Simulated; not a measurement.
## Simulated STM of Au(111)-(2x2)-Sb surface alloy

Aim: Tersoff-Hamann images and vacuum spectra of Au(111)-(2x2)-Sb surface alloy.

Method: plane-wave DFT, LDA, built-in PAW, in the first sound run; inputs show where later runs differ.

Report form: the programs' logs are mostly left out.

### 1. The structure

The cell holds 16 atoms: 15 Au and 1 Sb. Cell: a = 5.770 Å, b = 5.770 Å, c = 24.415 Å, α = 90.0°, β = 90.0°, γ = 60.0°. Vacuum lies along c.

### 2. Relaxing the slab

The structure is relaxed first, because levels and dipoles at a surface follow the positions of the outer atoms.

Contents of input.yaml:

```yaml
crystal:
  lattice:
    - [5.7699913345, 0.0, 0.0]
    - [2.8849956672, 4.9969590753, 0.0]
    - [0.0, 0.0, 24.4147672949]
  atoms:
    - { symbol: Au, position: [0.0, 0.0, 0.3481499495] }
    - { symbol: Au, position: [0.0, 0.5, 0.3481499495] }
    - { symbol: Au, position: [0.5, 0.0, 0.3481499495] }
    - { symbol: Au, position: [0.5, 0.5, 0.3481499495] }
    - { symbol: Au, position: [0.16666667, 0.16666667, 0.4446320936] }
    - { symbol: Au, position: [0.16666667, 0.66666667, 0.4446320936] }
    - { symbol: Au, position: [0.66666667, 0.16666667, 0.4446320936] }
    - { symbol: Au, position: [0.66666667, 0.66666667, 0.4446320936] }
    - { symbol: Au, position: [0.33333333, 0.33333333, 0.5411142378] }
    - { symbol: Au, position: [0.33333333, 0.83333333, 0.5411142378] }
    - { symbol: Au, position: [0.83333333, 0.33333333, 0.5411142378] }
    - { symbol: Au, position: [0.83333333, 0.83333333, 0.5411142378] }
    - { symbol: Au, position: [0.0, 0.0, 0.637596382] }
    - { symbol: Au, position: [0.0, 0.5, 0.637596382] }
    - { symbol: Au, position: [0.5, 0.0, 0.637596382] }
    - { symbol: Sb, position: [0.5, 0.5, 0.6518500505] }
kpoints:
  mp_grid: { grid: [6, 6, 1] }
hamiltonian:
  xc: lda
scf:
  occupations: { method: fermi_dirac, width: 0.1 }
  convergence: { dr2_threshold: 1.0e-08 }
efield:
  axis: 3
  dipole_correction: true
  ramp_position: 0.97
  ramp_width: 0.06
relax:
  f_tol: 0.015
  max_steps: 90
  constraints: [{ sites: [0, 1, 2, 3, 4, 5, 6, 7] }]
output:
  write_potential: true
  write_density: true
  volumetric_format: npy
```

Run with:

```sh
dft run input.yaml --threads 4 --pin off --max-ram 12288MiB --backend cpu --events-out ev --progress --plain --runs-dir out
```

The job ended after 89 s (4 threads of Arm Neoverse V2, shared host; peak memory 2.7 GiB).

Step by step:

| step | energy less that of the first step (eV) | largest force component (eV/Å) |
| --- | --- | --- |
| 1 | 0.0000 | 0.2155 |
| 2 | 0.0098 | 0.2928 |
| 3 | -0.0347 | 0.0457 |
| 4 | -0.0356 | 0.0077 |

Relaxation step 2 was tried and not accepted.

The run keeps the 6 symmetry operations that it works with, so distortions that break them were not tested.

The atoms that moved most (Å):

| atom | dx | dy | dz | length |
| --- | --- | --- | --- | --- |
| Sb16 | 0.000 | 0.000 | -0.122 | 0.122 |
| Au13 | -0.003 | -0.002 | -0.072 | 0.072 |
| Au15 | 0.003 | -0.002 | -0.072 | 0.072 |
| Au14 | 0.000 | 0.004 | -0.072 | 0.072 |
| Au12 | 0.000 | 0.000 | -0.057 | 0.057 |
| Au9 | 0.015 | 0.009 | -0.044 | 0.047 |
| Au10 | 0.000 | -0.018 | -0.044 | 0.047 |
| Au11 | -0.015 | 0.009 | -0.044 | 0.047 |

Numbers from this step:

- energy at zero smearing: -199306.2510 eV
- work function, upper face: 4.978 eV
- work function, lower face: 5.609 eV
- dipole along the normal: 0.1006 e·Å
- step between the vacuum levels: -0.6312 eV

The relaxation took 4 steps and lowered the energy by 0.036 eV; the largest force on the free atoms ends at 0.0077 eV/Å.

The work function of the upper face is 4.98 eV.

### 3. Band densities for the images

This step: plane-wave DFT, LDA, built-in PAW; Tersoff-Hamann images.

In the Tersoff-Hamann model the current follows the density of the states between the Fermi level and the bias, at the tip's place. That density is a faint tail, so the mesh is dense, empty bands are added and converged tightly, and narrow windows give the spectrum.

Contents of input.yaml:

```yaml
crystal:
  lattice:
    - [5.7699913345, 0.0, 0.0]
    - [2.8849956672, 4.9969590753, 0.0]
    - [0.0, 0.0, 24.4147672949]
  atoms:
    - { symbol: Au, position: [0.0, 0.0, 0.3481499495] }
    - { symbol: Au, position: [0.0, 0.5, 0.3481499495] }
    - { symbol: Au, position: [0.5, 0.0, 0.3481499495] }
    - { symbol: Au, position: [0.5, 0.5, 0.3481499495] }
    - { symbol: Au, position: [0.1666666667, 0.1666666667, 0.4446320936] }
    - { symbol: Au, position: [0.1666666667, 0.6666666667, 0.4446320936] }
    - { symbol: Au, position: [0.6666666667, 0.1666666667, 0.4446320936] }
    - { symbol: Au, position: [0.6666666667, 0.6666666667, 0.4446320936] }
    - { symbol: Au, position: [0.3350902015, 0.3350902015, 0.5393183356] }
    - { symbol: Au, position: [0.3350902015, 0.829819597, 0.5393183356] }
    - { symbol: Au, position: [0.829819597, 0.3350902015, 0.5393183356] }
    - { symbol: Au, position: [0.8333333333, 0.8333333333, 0.5387951872] }
    - { symbol: Au, position: [-0.0003726047, -0.0003726047, 0.6346609784] }
    - { symbol: Au, position: [-0.0003726047, 0.5007452094, 0.6346609784] }
    - { symbol: Au, position: [0.5007452094, -0.0003726047, 0.6346609784] }
    - { symbol: Sb, position: [0.5, 0.5, 0.6468422775] }
kpoints:
  mp_grid: { grid: [12, 12, 1] }
hamiltonian:
  xc: lda
scf:
  occupations: { method: fermi_dirac, width: 0.05 }
  convergence: { dr2_threshold: 1.0e-09 }
  n_extra_bands: 31
efield:
  axis: 3
  dipole_correction: true
  ramp_position: 0.97
  ramp_width: 0.06
output:
  band_densities:
    - { e_range: [-0.2, 0] }
    - { e_range: [-0.7, 0] }
    - { e_range: [-1.5, 0] }
    - { e_range: [0, 0.2] }
    - { e_range: [0, 0.7] }
    - { e_range: [0, 1.5] }
    - { e_range: [-2.0, -1.8] }
    - { e_range: [-1.8, -1.6] }
    - { e_range: [-1.6, -1.4] }
    - { e_range: [-1.4, -1.2] }
    - { e_range: [-1.2, -1.0] }
    - { e_range: [-1.0, -0.8] }
    - { e_range: [-0.8, -0.6] }
    - { e_range: [-0.6, -0.4] }
    - { e_range: [-0.4, -0.2] }
    - { e_range: [0.2, 0.4] }
    - { e_range: [0.4, 0.6] }
    - { e_range: [0.6, 0.8] }
    - { e_range: [0.8, 1.0] }
    - { e_range: [1.0, 1.2] }
    - { e_range: [1.2, 1.4] }
    - { e_range: [1.4, 1.6] }
    - { e_range: [1.6, 1.8] }
    - { e_range: [1.8, 2.0] }
  band_residual_tolerance: 0.0001
  dos: { projected: true, e_range: [-5, 4] }
  write_potential: true
  write_density: true
  volumetric_format: npy
```

Wall time 1.7 min (4 threads); peak memory 4 GiB.

This step gave:

| Property | Result |
| --- | --- |
| energy at zero smearing | -199306.3981 eV |
| work function, upper face | 4.995 eV |
| work function, lower face | 5.572 eV |
| dipole along the normal | 0.09194 e·Å |
| decay constant at -0.2 V | 1.255 Å⁻¹ |
| decay constant at -0.7 V | 1.275 Å⁻¹ |
| decay constant at -1.5 V | 1.294 Å⁻¹ |
| decay constant at +0.2 V | 1.223 Å⁻¹ |
| decay constant at +0.7 V | 1.200 Å⁻¹ |
| decay constant at +1.5 V | 1.131 Å⁻¹ |
| step between the vacuum levels | -0.5770 eV |

Tip height over the top atom over a1 and a2. Constant current at the density 2.571e-05 e/Å^3, sample bias +0.2 V.

Ten even steps from '0' (2.85 Å) to '9' (3.09 Å):
```
87643223467899999999
88754333457889999999
98765433456789999999
98765444445678999999
88765544445567889999
98765555555556789999
98765556666555678999
88765556666655567889
88765556677665556788
77765556677766555677
66655445667766544556
55544444566666544444
33333334456666544333
22222233445555544332
11001123445555554432
21000123455555555543
32000023456666666654
53200023567777777776
65321123567888888887
76532123567889989988
```
Columns: a1 from 0 to 0.95; rows upwards: a2 from 0 to 0.95.

Tip height over the top atom over a1 and a2. Constant current at the density 5.498e-06 e/Å^3, sample bias +1.5 V.

Ten even steps from '0' (4.85 Å) to '9' (5.19 Å):
```
12222332222110000001
12233333332210000000
12234444443221000000
12344555554432100000
12345667766543210000
12345677877654321000
12345678888765432100
12345678999876543211
12245678999987654221
12234678999998764322
11234567899998765432
21223457889998875432
21122345778888775432
22122334567777765433
22112233456666665433
22111222344555554432
22111122233444444332
21111111222233333222
11122221112222222222
11222222211111111111
```
Columns: a1 from 0 to 0.95; rows upwards: a2 from 0 to 0.95.

Tip height over the top atom over a1 and a2. Constant current at the density 1.217e-04 e/Å^3, sample bias -0.7 V.

Ten even steps from '0' (2.69 Å) to '9' (3.37 Å):
```
22221111222221111112
22222222222221111111
22233344333222111111
12234455544322111111
12344566665443211111
12345677777654321111
22345678888765432211
22245678999876542222
22234678999987643222
22234578999998754322
22223467899998764322
11122356789998765322
11111245678888765421
10001124567777765421
10000112345666654321
10000011234455544321
10000001223344443322
11000001122223332222
21100001122222222222
22111111122222111222
```
Columns: a1 from 0 to 0.95; rows upwards: a2 from 0 to 0.95.

Tip height over the top atom over a1 and a2. Constant current at the density 2.291e-04 e/Å^3, sample bias -1.5 V.

Ten even steps from '0' (2.79 Å) to '9' (3.30 Å):
```
22221111222221111112
22222222222221110111
12233333333221110011
12234444444322110001
12234556655432211111
12234567776543221111
12234678888764322111
22234678999876432222
22234578999987543222
22234568999998654322
22223457899998754322
11122346789998764322
11111234678888764321
10001123456777654321
10000112345566554321
10000011234444444321
10000001223333333322
11000001122222222222
21100001122222222222
22111111122221111122
```
Columns: a1 from 0 to 0.95; rows upwards: a2 from 0 to 0.95.

Density over a1 and a2. Constant height 5 Å over the top atom, sample bias +1.5 V.

Ten even steps from '_' (4.00 × 1e-6 e/Å³) to '@' (8.70 × 1e-6 e/Å³):
```
........::::::::........________________
__....::::::::::::::....________________
__..::::------------::::..______________
__..::::--==========--::::..____________
__..::--====++++++++====--::..__________
__..::--==++****##****++==--::..________
__..::--==++**##%%%%##**++==--::..______
__..::--==++##%%%%@@%%%%##++==--::..____
....::::==++**%%@@@@@@@@%%**++==::::....
......::--==**##%%@@@@@@%%##**==--::....
......::--==++**%%@@@@@@@@%%**++==--::..
........::--==++##%%%%@@%%%%##++==--::..
........::::--==++**##%%%%##**++==--::::
..........::::--==++****##****++==--::::
............::::--====++++++++====--::::
..............::::----==========----::::
..................::::::--------::::::..
......................::::::::::::::....
........................................
........................______________..
```
Columns: a1 from 0 to 0.95; rows upwards: a2 from 0 to 0.95.

The local density of states 4 A over the top atom by energy, zero at the Fermi level; values in e/(Å³ eV):

| energy (eV) | mean over the cell | over Sb (atom 16) | over Au (atom 13) |
| --- | --- | --- | --- |
| -1.90 | 5.1e-6 | 6.1e-6 | 5.1e-6 |
| -1.70 | 7.0e-6 | 8.1e-6 | 7.3e-6 |
| -1.50 | 5.7e-6 | 6.4e-6 | 5.8e-6 |
| -1.30 | 6.7e-6 | 6.6e-6 | 7.1e-6 |
| -1.10 | 1.0e-5 | 1.8e-5 | 8.8e-6 |
| -0.90 | 9.7e-6 | 1.0e-5 | 9.7e-6 |
| -0.70 | 1.3e-5 | 2.0e-5 | 1.2e-5 |
| -0.50 | 1.4e-5 | 3.3e-5 | 9.9e-6 |
| -0.30 | 1.4e-5 | 2.6e-5 | 1.1e-5 |
| -0.10 | 1.6e-5 | 3.9e-5 | 9.7e-6 |
| 0.10 | 1.1e-5 | 1.2e-5 | 1.1e-5 |
| 0.30 | 3.1e-5 | 4.0e-5 | 3.0e-5 |
| 0.50 | 2.9e-5 | 4.4e-5 | 2.6e-5 |
| 0.70 | 2.5e-5 | 7.7e-5 | 1.2e-5 |
| 0.90 | 3.9e-5 | 7.5e-5 | 2.9e-5 |
| 1.10 | 1.7e-5 | 9.6e-6 | 2.0e-5 |
| 1.30 | 6.7e-5 | 1.4e-4 | 4.8e-5 |
| 1.50 | 6.4e-5 | 1.4e-4 | 4.3e-5 |
| 1.70 | 4.1e-5 | 4.2e-5 | 4.4e-5 |
| 1.90 | 3.9e-5 | 7.7e-5 | 2.9e-5 |

States from 0 to 0.2 eV. Table of planar mean of the window's density by height over the top atom:

| height over the top atom (Å) | planar mean of the window's density (e/Å³) |
| --- | --- |
| 1.50 | 9.2e-4 |
| 1.75 | 5.2e-4 |
| 2.00 | 2.9e-4 |
| 2.25 | 1.6e-4 |
| 2.50 | 8.7e-5 |
| 2.75 | 4.7e-5 |
| 3.00 | 2.6e-5 |
| 3.25 | 1.4e-5 |
| 3.50 | 7.6e-6 |
| 3.75 | 4.1e-6 |
| 4.00 | 2.2e-6 |
| 4.25 | 1.2e-6 |
| 4.50 | 6.5e-7 |
| 4.75 | 3.6e-7 |
| 5.00 | 1.9e-7 |
| 5.25 | 1.1e-7 |
| 5.50 | 5.7e-8 |
| 5.75 | 3.1e-8 |
| 6.00 | 1.7e-8 |
| 6.25 | 9.3e-9 |
| 6.50 | 5.1e-9 |
| 6.75 | 2.8e-9 |
| 7.00 | 1.5e-9 |

Projected DOS per atom over height of the atomic layer and energy from the Fermi level. Layers: Au4 Au4 Au4 SbAu3 from below.

Values in states/eV, 22 rows by 4 columns, each cell a mean:
```
0.26 0.21 0.18 0.31
0.14 0.13 0.13 0.20
0.16 0.19 0.25 0.38
0.12 0.20 0.16 0.22
0.16 0.16 0.19 0.21
0.18 0.22 0.21 0.25
0.20 0.23 0.25 0.27
0.20 0.20 0.18 0.34
0.25 0.24 0.25 0.36
0.25 0.24 0.23 0.34
0.26 0.19 0.23 0.47
0.35 0.31 0.29 0.46
0.33 0.28 0.30 0.40
0.81 0.48 0.50 0.44
2.49 2.69 1.95 0.85
2.51 2.09 1.88 1.26
2.69 1.56 1.65 1.76
2.34 1.37 1.83 2.23
2.53 1.58 1.76 2.08
2.85 1.70 1.50 2.04
2.44 2.52 2.41 2.19
1.51 2.05 2.29 1.80
```
Columns: height of the atomic layer (Å) from 8.5 to 15.6; rows upwards: energy from the Fermi level (eV) from -4.97 to 3.92.

Band density in the ca plane at fractional y = 0.500, with atoms of Au and Sb within 0.2 Å of it.

Ten steps, logarithmic in the rise over the least value, from '0' (0.00 × 1e-2 Å⁻³) to '9' (2.05 × 1e-2 Å⁻³), each cell a mean:
```
67987433443334444334798765321000000000000000
56776434444444444434677654321000000000000000
44555444444444444433444444321100000000000000
55544345555544555434444555432100000000000000
66554345665544455345665676643210000000000000
87765435555544343356765688754210000000000000
98988624555544332357867789864310000000000000
98999734555543332367878779864310000000000000
87877534555544333357866689764210000000000000
76654335555544444346766677653210000000000000
66544345665544555434555566542100000000000000
54454445555544454444444444322100000000000000
55665444444444444433566544321000000000000000
67886434444444444434788764321000000000000000
77997433443333444324799765321000000000000000
```
Columns run along c (16.0 Å, from fractional 0.31 to 0.97 of the cell), rows up along a (5.8 Å). Atoms in or near the plane, at fractional coordinates: Au at (0.35, 0.00), Au at (0.35, 0.50), Au at (0.63, 0.00), Sb at (0.65, 0.50).

Band density in the ca plane at fractional y = 0.500, with atoms of Au and Sb within 0.2 Å of it.

Ten steps, logarithmic in the rise over the least value, from '0' (0.00 × 1e-2 Å⁻³) to '9' (7.88 × 1e-2 Å⁻³), each cell a mean:
```
77987433433333444335899865421000000000000000
66876434444444455434788765321000000000000000
55555444555444566544566554321000000000000000
55544345665444666544566665432100000000000000
66654345665444565446677776542100000000000000
76875434555444454457776788753210000000000000
87998524454444444467877778764210000000000000
88998623444444444568878878764210000000000000
77887434554444444467876788753210000000000000
66765335555444555456777777643100000000000000
55554345665444666445666666532100000000000000
55554445565444566544556554321100000000000000
56665434554444455444677654321000000000000000
67886433444334444435899865321000000000000000
77998523333333444335899775421000000000000000
```
Columns run along c (16.0 Å, from fractional 0.31 to 0.97 of the cell), rows up along a (5.8 Å). Atoms in or near the plane, at fractional coordinates: Au at (0.35, 0.00), Au at (0.35, 0.50), Au at (0.63, 0.00), Sb at (0.65, 0.50).

Band density in the ca plane at fractional y = 0.500, with atoms of Au and Sb within 0.2 Å of it.

Ten steps, logarithmic in the rise over the least value, from '0' (0.00 Å⁻³) to '9' (0.19 Å⁻³), each cell a mean:
```
77998523333333344335899875421000000000000000
66876434444334455434688765321000000000000000
45554335665444566544555554321000000000000000
44444345666445676544556655431100000000000000
55654335665444565445666776532100000000000000
66886434554434444456766677643100000000000000
77998523444333334457767678653100000000000000
88998623444333333457767768753100000000000000
77887423444433444456766677653100000000000000
56765334555444555446676776542100000000000000
45544335666444666444566665432100000000000000
44544335666444666544555554321000000000000000
56765334555434555434666654321000000000000000
67887423444333444335799865421000000000000000
78998623333333333336899876421000000000000000
```
Columns run along c (16.0 Å, from fractional 0.31 to 0.97 of the cell), rows up along a (5.8 Å). Atoms in or near the plane, at fractional coordinates: Au at (0.35, 0.00), Au at (0.35, 0.50), Au at (0.63, 0.00), Sb at (0.65, 0.50).

By hand: a state at energy E under a flat barrier decays with κ = 0.512 √(barrier in eV) Å⁻¹. For the window at +0.2 V the mean barrier is 4.99 − (+0.10) = 4.89 eV, so κ = 1.13 Å⁻¹ for states at the zone centre; the fit gives 1.22 Å⁻¹. It is larger, as for states with momentum along the surface, which decay faster.

Over the biases and setpoints the corrugation runs from 0.17 to 0.99 Å.

### 4. The same run with other settings

A run with a changed input: it repeats the earlier run that gave the images with kpoints.mp_grid.grid from [12, 12, 1] to [3, 3, 1]; its output block differs too.

input.yaml, the sections that differ from step 3:

```yaml
kpoints:
  mp_grid: { grid: [3, 3, 1] }
output:
  band_densities: [{ e_range: [-0.7, 0] }, { e_range: [0, 0.7] }]
  write_potential: true
  write_density: true
  volumetric_format: npy
# crystal, hamiltonian, scf, efield: as in step 3
```

Wall time 18 s (4 threads); peak memory 1.8 GiB; 70 s of CPU time.

| quantity | this run | earlier run | difference |
| --- | --- | --- | --- |
| work function, upper face (eV) | 5.035 | 4.995 | 0.040 |
| work function, lower face (eV) | 5.491 | 5.572 | -0.081 |
| dipole along the normal (e·Å) | 0.07264 | 0.09194 | -0.019 |
| decay constant at -0.7 V (Å⁻¹) | 1.239 | 1.275 | -0.036 |
| corrugation at -0.7 V, setpoint from 3 Å (Å) | 0.9372 | 0.6761 | 0.26 |
| decay constant at +0.7 V (Å⁻¹) | 1.284 | 1.200 | 0.084 |
| corrugation at +0.7 V, setpoint from 3 Å (Å) | 1.298 | 0.4363 | 0.86 |

What moves beyond 0.01 in its unit (for the dipole 0.5 % and 5e-5 e·Å, for corrugations under 0.1 Å a tenth of their size): corrugation at +0.7 V, setpoint from 3 Å (+0.862 Å), dipole along the normal (-0.0193 e·Å), corrugation at -0.7 V, setpoint from 3 Å (+0.261 Å), decay constant at +0.7 V (+0.084 Å⁻¹) and work function, lower face (-0.0806 eV), among others.

The change shows in the results, which are not taken further.

### 5. A changed input

An input spoilt on purpose, to show how the run answers: it repeats the earlier run that gave the images with efield.ramp_position from 0.97 to 0.467, and scf.max_iter set to 100; its output block differs too.

input.yaml: that of step 4 with these lines changed.

```diff
@@ -23,3 +23,3 @@
 kpoints:
-  mp_grid: { grid: [3, 3, 1] }
+  mp_grid: { grid: [12, 12, 1] }
 hamiltonian:
@@ -30,2 +30,3 @@
   n_extra_bands: 31
+  max_iter: 100
 efield:
@@ -33,3 +34,3 @@
   dipole_correction: true
-  ramp_position: 0.97
+  ramp_position: 0.467
   ramp_width: 0.06
```

The job ended after 10 min (4 threads; peak memory 3.3 GiB).

Residual by cycle:

cycle, log10 residual and a bar from the least value:
```
        1        5.3 
        2        5.8 ##############################
        3        5.4 #########
        4        5.4 ######
        5        5.4 ###########
        6        5.4 ###########
        7        5.3 #####
        8        5.4 #########
```

The run was cut off at its time limit.

After 8 cycles the residual stands at 2.6e5.

The fault put into the input: the ramp among the atoms.

### 6. Results

```
work function                                                       : 4.99 eV
filled states, sample bias -0.2 V, setpoint the mean density at 3 Å : corrugation 0.99 Å, highest over Sb
filled states, sample bias -0.2 V, setpoint the mean density at 5 Å : corrugation 0.49 Å, highest over Sb
filled states, sample bias -0.7 V, setpoint the mean density at 3 Å : corrugation 0.68 Å, highest over Sb
filled states, sample bias -0.7 V, setpoint the mean density at 5 Å : corrugation 0.36 Å, highest over Sb
filled states, sample bias -1.5 V, setpoint the mean density at 3 Å : corrugation 0.51 Å, highest over Sb
filled states, sample bias -1.5 V, setpoint the mean density at 5 Å : corrugation 0.25 Å, highest over Sb
empty states, sample bias +0.2 V, setpoint the mean density at 3 Å  : corrugation 0.24 Å, highest 1.6 Å off the nearest upper atom (Au)
empty states, sample bias +0.2 V, setpoint the mean density at 5 Å  : corrugation 0.17 Å, highest over Sb
empty states, sample bias +0.7 V, setpoint the mean density at 3 Å  : corrugation 0.44 Å, highest over Sb
empty states, sample bias +0.7 V, setpoint the mean density at 5 Å  : corrugation 0.21 Å, highest over Sb
empty states, sample bias +1.5 V, setpoint the mean density at 3 Å  : corrugation 0.59 Å, highest over Sb
empty states, sample bias +1.5 V, setpoint the mean density at 5 Å  : corrugation 0.34 Å, highest over Sb
```

**Reading.** The bright spots lie over Sb in the filled states and over a site between the upper atoms or, by bias and height, over Sb in the empty states, with corrugations from 0.17 to 0.99 Å. Between 3 and 5 Å the density falls as exp(−2κz) with κ from 1.13 to 1.29 Å⁻¹, so the current drops by a factor of 9.6 to 13 per ångström. The Tersoff-Hamann model takes an s-wave tip and leaves out forces between tip and sample. The in-plane cell was held at the value typed in, not relaxed. Spin-orbit coupling is left out, which matters for the bands of elements this heavy.

[Logs are printed without paths, hosts, clocks, repeated set-up lines and the standing remarks that a program may print on its own settings, such as how far it seeks lower states.]

[Hosts, paths, dates, database ids (printed as entryN), source tags and the programs' standing remarks are cut or masked in the printed files.]
